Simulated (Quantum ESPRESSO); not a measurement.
# AlP/GaP(110) interfaces, stepped through the in-plane cubic lattice constant, part 6 of 10

Aim: how the results for AlP/GaP(110) interfaces change with the in-plane cubic lattice constant.

Quantum ESPRESSO 7.5; plane-wave DFT, PBE, GBRV ultrasoft pseudopotentials.

So far. Step 5 (Variable-cell relaxation, 5.43 Å):  The last row is no step: it is a fresh SCF in the final cell with a new plane-wave basis, +0 meV from the row before.

The structure was built from a prototype and need not be the compound's stable phase.

## (11) Relaxing cell and ions, 5.447 Å

System of this step: AlP, held at a = 5.447 Å in the (110) plane. It takes space group Imm2 (No. 44, orthorhombic). Conventional cell: a = 3.852 Å, b = 3.931 Å, c = 5.447 Å, α = 90.00°, β = 90.00°, γ = 90.00°. Al has 4 P at 2.36 to 2.39 Å nearest. Nearest to P lie 4 Al at 2.36 to 2.39 Å. Farther neighbours are not listed.

The input, m1.first.relax.in:

```
&control
  prefix = 'm1.first.relax'
  outdir = './out'
  pseudo_dir = './pseudo'
  nstep = 70
  forc_conv_thr = 0.0004
  calculation = 'vc-relax'
/
&system
  ibrav = 0
  nat = 4
  ntyp = 2
  ecutwfc = 48
  ecutrho = 240
  occupations = 'smearing'
  smearing = 'fd'
  degauss = 0.002
/
&electrons
  conv_thr = 1e-09
  mixing_beta = 0.4
  electron_maxstep = 120
/
&ions
/
&cell
  cell_dofree = 'z'
  press_conv_thr = 0.4
/
ATOMIC_SPECIES
  Al  26.9815  al_pbe_v1.uspp.F.UPF
  P   30.9738  p_pbe_v1.5.uspp.F.UPF
CELL_PARAMETERS angstrom
  5.44700000000000 0.00000000000000 0.00000000000000
  0.00000000000000 3.85161063712312 0.00000000000000
  0.00000000000000 0.00000000000000 3.93056865518415
ATOMIC_POSITIONS crystal
  Al  0.000000000000 0.000000000000 0.000000000000
  P   0.250000000000 0.500000000000 0.000000000000
  Al  0.500000000000 0.500000000000 0.500000000000
  P   0.750000000000 0.000000000000 0.500000000000
K_POINTS automatic
  3 4 4 0 0 0
```

Command:

```console
OMP_NUM_THREADS=1 mpirun -n 4 pw.x -nk 2 -in m1.first.relax.in > m1.first.relax.out
```

The log of the run:

```text
[banner, memory and clock lines left out]
Program PWSCF v.7.5 starts
[...]
Message from routine setup:
[...]
number of electrons       =        16.00
     number of Kohn-Sham states=           12
     kinetic-energy cutoff     =      48.0000  Ry
     charge density cutoff     =     240.0000  Ry
[...]
number of k points=    18  Fermi-Dirac smearing, width (Ry)=  0.0020
[...]
Dense  grid:    34921 G-vectors     FFT dimensions: (  54,  36,  40)
[...]
Starting wfcs are   16 randomized atomic wfcs
[...]
estimated scf accuracy    <       0.18657058 Ry
[...]
estimated scf accuracy    <       0.02770896 Ry
[...]
estimated scf accuracy    <       0.00438430 Ry
[...]
estimated scf accuracy    <       0.00002714 Ry
[...]
estimated scf accuracy    <       0.00000807 Ry
[...]
estimated scf accuracy    <       0.00000098 Ry
[...]
estimated scf accuracy    <       0.00000016 Ry
[...]
estimated scf accuracy    <       0.00000002 Ry
[...]
estimated scf accuracy    <          1.0E-09 Ry
[...]
the Fermi energy is     5.7185 ev
!    total energy              =     -44.63026094 Ry
     estimated scf accuracy    <          3.6E-11 Ry
     smearing contrib. (-TS)   =      -0.00000000 Ry
     internal energy E=F+TS    =     -44.63026094 Ry
[...]
one-electron contribution =       6.80998945 Ry
     hartree contribution      =       3.76022825 Ry
     xc contribution           =     -20.47516709 Ry
     ewald contribution        =     -34.72531154 Ry
     convergence has been achieved in  10 iterations
[...]
Total force =     0.012664     Total SCF correction =     0.000002
[...]
estimated scf accuracy    <       0.00000725 Ry
[...]
estimated scf accuracy    <       0.00000146 Ry
[...]
estimated scf accuracy    <       0.00000014 Ry
[...]
estimated scf accuracy    <       0.00000011 Ry
[...]
estimated scf accuracy    <          5.3E-09 Ry
[...]
the Fermi energy is     5.7153 ev
!    total energy              =     -44.63040061 Ry
     estimated scf accuracy    <          2.1E-10 Ry
     smearing contrib. (-TS)   =      -0.00000000 Ry
     internal energy E=F+TS    =     -44.63040061 Ry
[...]
one-electron contribution =       6.82853460 Ry
     hartree contribution      =       3.75660292 Ry
     xc contribution           =     -20.47708050 Ry
     ewald contribution        =     -34.73845764 Ry
     convergence has been achieved in   6 iterations
[...]
Total force =     0.006942     Total SCF correction =     0.000016
[...]
estimated scf accuracy    <       0.00000789 Ry
[...]
estimated scf accuracy    <       0.00000158 Ry
[...]
estimated scf accuracy    <       0.00000015 Ry
[...]
estimated scf accuracy    <       0.00000007 Ry
[...]
estimated scf accuracy    <          3.3E-09 Ry
[...]
estimated scf accuracy    <          1.3E-10 Ry
[...]
estimated scf accuracy    <          1.5E-11 Ry
[...]
the Fermi energy is     5.7097 ev
!    total energy              =     -44.63045611 Ry
     estimated scf accuracy    <          8.7E-13 Ry
     smearing contrib. (-TS)   =      -0.00000000 Ry
     internal energy E=F+TS    =     -44.63045611 Ry
[...]
one-electron contribution =       6.84274058 Ry
     hartree contribution      =       3.75375700 Ry
     xc contribution           =     -20.47847202 Ry
     ewald contribution        =     -34.74848166 Ry
     convergence has been achieved in   8 iterations
[...]
Total force =     0.000841     Total SCF correction =     0.000001
[...]
estimated scf accuracy    <       0.00000007 Ry
[...]
estimated scf accuracy    <       0.00000002 Ry
[...]
estimated scf accuracy    <          1.4E-09 Ry
[...]
estimated scf accuracy    <          7.4E-11 Ry
[...]
the Fermi energy is     5.7072 ev
!    total energy              =     -44.63045806 Ry
     estimated scf accuracy    <          3.5E-12 Ry
     smearing contrib. (-TS)   =      -0.00000000 Ry
     internal energy E=F+TS    =     -44.63045806 Ry
[...]
one-electron contribution =       6.83958780 Ry
     hartree contribution      =       3.75423119 Ry
     xc contribution           =     -20.47800107 Ry
     ewald contribution        =     -34.74627598 Ry
     convergence has been achieved in   5 iterations
[...]
Total force =     0.000259     Total SCF correction =     0.000001
[...]
estimated scf accuracy    <       0.00000004 Ry
[...]
estimated scf accuracy    <       0.00000001 Ry
[...]
estimated scf accuracy    <          3.7E-10 Ry
[...]
estimated scf accuracy    <          3.2E-11 Ry
[...]
the Fermi energy is     5.7046 ev
!    total energy              =     -44.63045942 Ry
     estimated scf accuracy    <          1.4E-12 Ry
     smearing contrib. (-TS)   =      -0.00000000 Ry
     internal energy E=F+TS    =     -44.63045942 Ry
[...]
one-electron contribution =       6.83469175 Ry
     hartree contribution      =       3.75501527 Ry
     xc contribution           =     -20.47731931 Ry
     ewald contribution        =     -34.74284713 Ry
     convergence has been achieved in   5 iterations
[...]
Total force =     0.000008     Total SCF correction =     0.000000
[...]
estimated scf accuracy    <       0.00000008 Ry
[...]
estimated scf accuracy    <       0.00000002 Ry
[...]
estimated scf accuracy    <          6.5E-10 Ry
[...]
estimated scf accuracy    <          6.2E-11 Ry
[...]
the Fermi energy is     5.7012 ev
!    total energy              =     -44.63046029 Ry
     estimated scf accuracy    <          7.5E-12 Ry
     smearing contrib. (-TS)   =      -0.00000000 Ry
     internal energy E=F+TS    =     -44.63046029 Ry
[...]
one-electron contribution =       6.82727676 Ry
     hartree contribution      =       3.75622637 Ry
     xc contribution           =     -20.47630899 Ry
     ewald contribution        =     -34.73765443 Ry
     convergence has been achieved in   5 iterations
[...]
Total force =     0.000097     Total SCF correction =     0.000001
[...]
number of electrons       =        16.00
     number of Kohn-Sham states=           12
     kinetic-energy cutoff     =      48.0000  Ry
     charge density cutoff     =     240.0000  Ry
[...]
number of k points=    18  Fermi-Dirac smearing, width (Ry)=  0.0020
[...]
Dense  grid:    34889 G-vectors     FFT dimensions: (  54,  36,  40)
[...]
Starting wfcs are   16 randomized atomic wfcs
[...]
estimated scf accuracy    <       0.19117737 Ry
[...]
estimated scf accuracy    <       0.02614221 Ry
[...]
estimated scf accuracy    <       0.00418250 Ry
[...]
estimated scf accuracy    <       0.00001906 Ry
[...]
estimated scf accuracy    <       0.00000718 Ry
[...]
estimated scf accuracy    <       0.00001111 Ry
[...]
estimated scf accuracy    <       0.00000006 Ry
[...]
estimated scf accuracy    <       0.00000006 Ry
[...]
estimated scf accuracy    <       0.00000001 Ry
[...]
estimated scf accuracy    <          2.5E-10 Ry
[...]
estimated scf accuracy    <          5.7E-11 Ry
[...]
the Fermi energy is     5.6701 ev
!    total energy              =     -44.63046026 Ry
     estimated scf accuracy    <          6.8E-12 Ry
     smearing contrib. (-TS)   =      -0.00000000 Ry
     internal energy E=F+TS    =     -44.63046026 Ry
[...]
one-electron contribution =       6.82727697 Ry
     hartree contribution      =       3.75622524 Ry
     xc contribution           =     -20.47630804 Ry
     ewald contribution        =     -34.73765443 Ry
     convergence has been achieved in  12 iterations
[...]
Total force =     0.000096     Total SCF correction =     0.000001
[...]
```

Run time: 22 s. Hardware: 4 MPI ranks of Arm Neoverse V2, shared host; peak memory 0.34 GiB.

The steps of the relaxation:

| step | energy less that of the first step (eV) | largest force (eV/Å) | volume (Å³) |
| --- | --- | --- | --- |
| 1 | 0.0000 | 0.1628 | 82.46 |
| 2 | -0.0019 | 0.0892 | 82.38 |
| 3 | -0.0027 | 0.0108 | 82.32 |
| 4 | -0.0027 | 0.0033 | 82.33 |
| 5 | -0.0027 | 0.0001 | 82.36 |
| 6 | -0.0027 | 0.0012 | 82.40 |
| 7 | -0.0027 | 0.0012 | 82.40 |

| cell as run | before | after | change |
| --- | --- | --- | --- |
| a (Å) | 5.447 | 5.447 | +0.0 % |
| b (Å) | 3.852 | 3.852 | -0.0 % |
| c (Å) | 3.931 | 3.927 | -0.1 % |
| volume (Å³/atom) | 20.62 | 20.60 | -0.1 % |

Final coordinates:

```xyz
4
Lattice="5.4470 0.0000 0.0000 0.0000 3.8516 0.0000 0.0000 0.0000 3.9274" Properties=species:S:1:pos:R:3 pbc="T T T"
Al   -0.0080    0.0000    0.0000
P     1.3698    1.9258    0.0000
Al    2.7155    1.9258    1.9637
P     4.0933    0.0000    1.9637
```

 The last row is no step: it is a fresh SCF in the final cell with a new plane-wave basis, +0 meV from the row before.

Read from the output:

```
free energy  : -607.2283 eV
Fermi energy : 5.670 eV
```

## (12) Ground state, 5.447 Å

The input, m1.first.bulk.in:

```
&control
  prefix = 'm1.first.bulk'
  outdir = './out'
  pseudo_dir = './pseudo'
  calculation = 'scf'
  tprnfor = .true.
/
&system
  ibrav = 0
  nat = 4
  ntyp = 2
  ecutwfc = 40
  ecutrho = 200
  occupations = 'smearing'
  smearing = 'fd'
  degauss = 0.002
  nbnd = 12
/
&electrons
  conv_thr = 1e-09
  mixing_beta = 0.4
  electron_maxstep = 120
/
ATOMIC_SPECIES
  Al  26.9815  al_pbe_v1.uspp.F.UPF
  P   30.9738  p_pbe_v1.5.uspp.F.UPF
CELL_PARAMETERS angstrom
  5.44700000000000 0.00000000000000 0.00000000000000
  0.00000000000000 3.85161063700000 0.00000000000000
  0.00000000000000 0.00000000000000 3.92742379500000
ATOMIC_POSITIONS crystal
  Al  -0.001472584700 0.000000000000 0.000000000000
  P   0.251472585300 0.500000000000 0.000000000000
  Al  0.498527412900 0.500000000000 0.500000000000
  P   0.751472586400 0.000000000000 0.500000000000
K_POINTS automatic
  6 8 8 0 0 0
```

Command:

```console
OMP_NUM_THREADS=1 mpirun -n 4 pw.x -nk 4 -in m1.first.bulk.in > m1.first.bulk.out
```

The log of the run:

```text
[banner, memory and clock lines left out]
Program PWSCF v.7.5 starts
[...]
Message from routine setup:
[...]
number of electrons       =        16.00
     number of Kohn-Sham states=           12
     kinetic-energy cutoff     =      40.0000  Ry
     charge density cutoff     =     200.0000  Ry
[...]
number of k points=   100  Fermi-Dirac smearing, width (Ry)=  0.0020
[...]
Dense  grid:    26595 G-vectors     FFT dimensions: (  48,  36,  36)
[...]
Starting wfcs are   16 randomized atomic wfcs
[...]
estimated scf accuracy    <       0.18266185 Ry
[...]
estimated scf accuracy    <       0.02697462 Ry
[...]
estimated scf accuracy    <       0.00430805 Ry
[...]
estimated scf accuracy    <       0.00002418 Ry
[...]
estimated scf accuracy    <       0.00000643 Ry
[...]
estimated scf accuracy    <       0.00000060 Ry
[...]
estimated scf accuracy    <       0.00000028 Ry
[...]
estimated scf accuracy    <          8.5E-09 Ry
[...]
the Fermi energy is     5.6949 ev
!    total energy              =     -44.63490094 Ry
     estimated scf accuracy    <          9.2E-10 Ry
     smearing contrib. (-TS)   =      -0.00000000 Ry
     internal energy E=F+TS    =     -44.63490094 Ry
[...]
one-electron contribution =       6.83099508 Ry
     hartree contribution      =       3.74310278 Ry
     xc contribution           =     -20.47134437 Ry
     ewald contribution        =     -34.73765443 Ry
     convergence has been achieved in   9 iterations
[...]
Total force =     0.000006     Total SCF correction =     0.000003
[...]
```

Run time: 11 s. Hardware: 4 MPI ranks; peak memory 0.34 GiB; 43 s of CPU time.

This step gave:

```
free energy                          : -607.2888 eV
Fermi energy                         : 5.695 eV
valence top, on the run's zero       : 4.961 eV
conduction bottom, on the run's zero : 6.447 eV
gap by band count                    : 1.486 eV
```

## (13) Variable-cell relaxation, 5.447 Å

System of this step: GaP, held at a = 5.447 Å in the (110) plane. The structure is orthorhombic, space group Imm2 (No. 44). Conventional cell: a = 3.852 Å, b = 3.931 Å, c = 5.447 Å, α = 90.00°, β = 90.00°, γ = 90.00°. Nearest to Ga lie 4 P at 2.36 to 2.39 Å. Nearest to P lie 4 Ga at 2.36 to 2.39 Å. Farther neighbours are not listed.

The input, m1.relax.in:

```
&control
  prefix = 'm1.relax'
  outdir = './out'
  pseudo_dir = './pseudo'
  nstep = 70
  forc_conv_thr = 0.0004
  calculation = 'vc-relax'
/
&system
  ibrav = 0
  nat = 4
  ntyp = 2
  ecutwfc = 48
  ecutrho = 240
  occupations = 'smearing'
  smearing = 'fd'
  degauss = 0.002
/
&electrons
  conv_thr = 1e-09
  mixing_beta = 0.4
  electron_maxstep = 120
/
&ions
/
&cell
  cell_dofree = 'z'
  press_conv_thr = 0.4
/
ATOMIC_SPECIES
  Ga  69.7230  ga_pbe_v1.4.uspp.F.UPF
  P   30.9738  p_pbe_v1.5.uspp.F.UPF
CELL_PARAMETERS angstrom
  5.44700000000000 0.00000000000000 0.00000000000000
  0.00000000000000 3.85161063712312 0.00000000000000
  0.00000000000000 0.00000000000000 3.93056865518415
ATOMIC_POSITIONS crystal
  Ga  0.000000000000 0.000000000000 0.000000000000
  P   0.250000000000 0.500000000000 0.000000000000
  Ga  0.500000000000 0.500000000000 0.500000000000
  P   0.750000000000 0.000000000000 0.500000000000
K_POINTS automatic
  3 4 4 0 0 0
```

Command:

```console
OMP_NUM_THREADS=1 mpirun -n 4 pw.x -nk 2 -in m1.relax.in > m1.relax.out
```

The log of the run:

```text
[banner, memory and clock lines left out]
Program PWSCF v.7.5 starts
[...]
Message from routine setup:
[...]
number of electrons       =        48.00
     number of Kohn-Sham states=           29
     kinetic-energy cutoff     =      48.0000  Ry
     charge density cutoff     =     240.0000  Ry
[...]
number of k points=    18  Fermi-Dirac smearing, width (Ry)=  0.0020
[...]
Dense  grid:    34921 G-vectors     FFT dimensions: (  54,  36,  40)
[...]
Starting wfcs are   32 randomized atomic wfcs
[...]
estimated scf accuracy    <      14.13677483 Ry
[...]
estimated scf accuracy    <       1.81364483 Ry
[...]
estimated scf accuracy    <       0.20169257 Ry
[...]
estimated scf accuracy    <       0.00460320 Ry
[...]
estimated scf accuracy    <       0.00059688 Ry
[...]
estimated scf accuracy    <       0.00037287 Ry
[...]
estimated scf accuracy    <       0.00000491 Ry
[...]
estimated scf accuracy    <       0.00000474 Ry
[...]
estimated scf accuracy    <       0.00000003 Ry
[...]
estimated scf accuracy    <       0.00000004 Ry
[...]
estimated scf accuracy    <          4.6E-09 Ry
[...]
the Fermi energy is     8.2996 ev
!    total energy              =    -861.83979557 Ry
     estimated scf accuracy    <          7.5E-11 Ry
     smearing contrib. (-TS)   =      -0.00000000 Ry
     internal energy E=F+TS    =    -861.83979557 Ry
[...]
one-electron contribution =    -796.83308038 Ry
     hartree contribution      =     414.90548285 Ry
     xc contribution           =    -108.97984364 Ry
     ewald contribution        =    -370.93235440 Ry
     convergence has been achieved in  12 iterations
[...]
Total force =     0.011353     Total SCF correction =     0.000006
[...]
estimated scf accuracy    <       0.00000397 Ry
[...]
estimated scf accuracy    <       0.00000080 Ry
[...]
estimated scf accuracy    <       0.00000008 Ry
[...]
estimated scf accuracy    <          3.4E-09 Ry
[...]
the Fermi energy is     8.3388 ev
!    total energy              =    -861.83993010 Ry
     estimated scf accuracy    <          3.6E-10 Ry
     smearing contrib. (-TS)   =      -0.00000000 Ry
     internal energy E=F+TS    =    -861.83993010 Ry
[...]
one-electron contribution =    -796.51023848 Ry
     hartree contribution      =     414.77520777 Ry
     xc contribution           =    -108.98269814 Ry
     ewald contribution        =    -371.12220125 Ry
     convergence has been achieved in   5 iterations
[...]
Total force =     0.006285     Total SCF correction =     0.000289
[...]
estimated scf accuracy    <       0.00000550 Ry
[...]
estimated scf accuracy    <       0.00000110 Ry
[...]
estimated scf accuracy    <       0.00000011 Ry
[...]
estimated scf accuracy    <          6.9E-09 Ry
[...]
estimated scf accuracy    <          5.2E-10 Ry
[...]
estimated scf accuracy    <          8.0E-11 Ry
[...]
the Fermi energy is     8.3817 ev
!    total energy              =    -861.83998323 Ry
     estimated scf accuracy    <          4.4E-12 Ry
     smearing contrib. (-TS)   =      -0.00000000 Ry
     internal energy E=F+TS    =    -861.83998323 Ry
[...]
one-electron contribution =    -796.15718631 Ry
     hartree contribution      =     414.63262910 Ry
     xc contribution           =    -108.98586080 Ry
     ewald contribution        =    -371.32956522 Ry
     convergence has been achieved in   7 iterations
[...]
Total force =     0.000083     Total SCF correction =     0.000012
[...]
estimated scf accuracy    <          8.3E-09 Ry
[...]
estimated scf accuracy    <          1.4E-09 Ry
[...]
estimated scf accuracy    <          1.2E-10 Ry
[...]
estimated scf accuracy    <          2.0E-11 Ry
[...]
the Fermi energy is     8.3788 ev
!    total energy              =    -861.83998336 Ry
     estimated scf accuracy    <          7.8E-13 Ry
     smearing contrib. (-TS)   =      -0.00000000 Ry
     internal energy E=F+TS    =    -861.83998336 Ry
[...]
one-electron contribution =    -796.17946029 Ry
     hartree contribution      =     414.64157662 Ry
     xc contribution           =    -108.98564408 Ry
     ewald contribution        =    -371.31645561 Ry
     convergence has been achieved in   5 iterations
[...]
Total force =     0.000102     Total SCF correction =     0.000008
[...]
number of electrons       =        48.00
     number of Kohn-Sham states=           29
     kinetic-energy cutoff     =      48.0000  Ry
     charge density cutoff     =     240.0000  Ry
[...]
number of k points=    18  Fermi-Dirac smearing, width (Ry)=  0.0020
[...]
Dense  grid:    34793 G-vectors     FFT dimensions: (  54,  36,  40)
[...]
Starting wfcs are   32 randomized atomic wfcs
[...]
estimated scf accuracy    <      15.28029144 Ry
[...]
estimated scf accuracy    <       2.21282067 Ry
[...]
estimated scf accuracy    <       0.25552024 Ry
[...]
estimated scf accuracy    <       0.00330731 Ry
[...]
estimated scf accuracy    <       0.00059067 Ry
[...]
estimated scf accuracy    <       0.00057343 Ry
[...]
estimated scf accuracy    <       0.00000418 Ry
[...]
estimated scf accuracy    <       0.00000421 Ry
[...]
estimated scf accuracy    <       0.00000006 Ry
[...]
estimated scf accuracy    <       0.00000002 Ry
[...]
estimated scf accuracy    <          2.0E-09 Ry
[...]
estimated scf accuracy    <          4.2E-11 Ry
[...]
estimated scf accuracy    <          1.9E-11 Ry
[...]
the Fermi energy is     8.3784 ev
!    total energy              =    -861.83995203 Ry
     estimated scf accuracy    <          3.2E-13 Ry
     smearing contrib. (-TS)   =      -0.00000000 Ry
     internal energy E=F+TS    =    -861.83995203 Ry
[...]
one-electron contribution =    -796.17942915 Ry
     hartree contribution      =     414.64157917 Ry
     xc contribution           =    -108.98564644 Ry
     ewald contribution        =    -371.31645561 Ry
     convergence has been achieved in  14 iterations
[...]
Total force =     0.000105     Total SCF correction =     0.000001
[...]
```

Wall time 41 s (4 MPI ranks); peak memory 0.36 GiB.

Relaxation path:

| step | energy less that of the first step (eV) | largest force (eV/Å) | volume (Å³) |
| --- | --- | --- | --- |
| 1 | 0.0000 | 0.1460 | 82.46 |
| 2 | -0.0018 | 0.0809 | 82.34 |
| 3 | -0.0026 | 0.0012 | 82.21 |
| 4 | -0.0026 | 0.0014 | 82.22 |
| 5 | -0.0021 | 0.0014 | 82.22 |

| cell as run | before | after | change |
| --- | --- | --- | --- |
| a (Å) | 5.447 | 5.447 | +0.0 % |
| b (Å) | 3.852 | 3.852 | -0.0 % |
| c (Å) | 3.931 | 3.919 | -0.3 % |
| volume (Å³/atom) | 20.62 | 20.55 | -0.3 % |

The relaxed structure:

```xyz
4
Lattice="5.4470 0.0000 0.0000 0.0000 3.8516 0.0000 0.0000 0.0000 3.9190" Properties=species:S:1:pos:R:3 pbc="T T T"
Ga   -0.0065    0.0000    0.0000
P     1.3683    1.9258    0.0000
Ga    2.7170    1.9258    1.9595
P     4.0918    0.0000    1.9595
```

 The last row is no step: it is a fresh SCF in the final cell with a new plane-wave basis, +0 meV from the row before.

Numbers from this step:

- free energy: -11725.9299 eV
- Fermi energy: 8.378 eV

(Part 6 of 10 ends here.)

[Logs are printed without paths, hosts, clocks, repeated set-up lines and the standing remarks that a program may print on its own settings, such as how far it seeks lower states.]

[Hosts, paths, dates, database ids (printed as entryN), source tags and the programs' standing remarks are cut or masked in the printed files.]

[Maps of the electrostatic potential energy from the unnamed code leave out the sawtooth potential of an applied field or a dipole correction, so their vacuum need not be flat; planar profiles and work functions include it.]
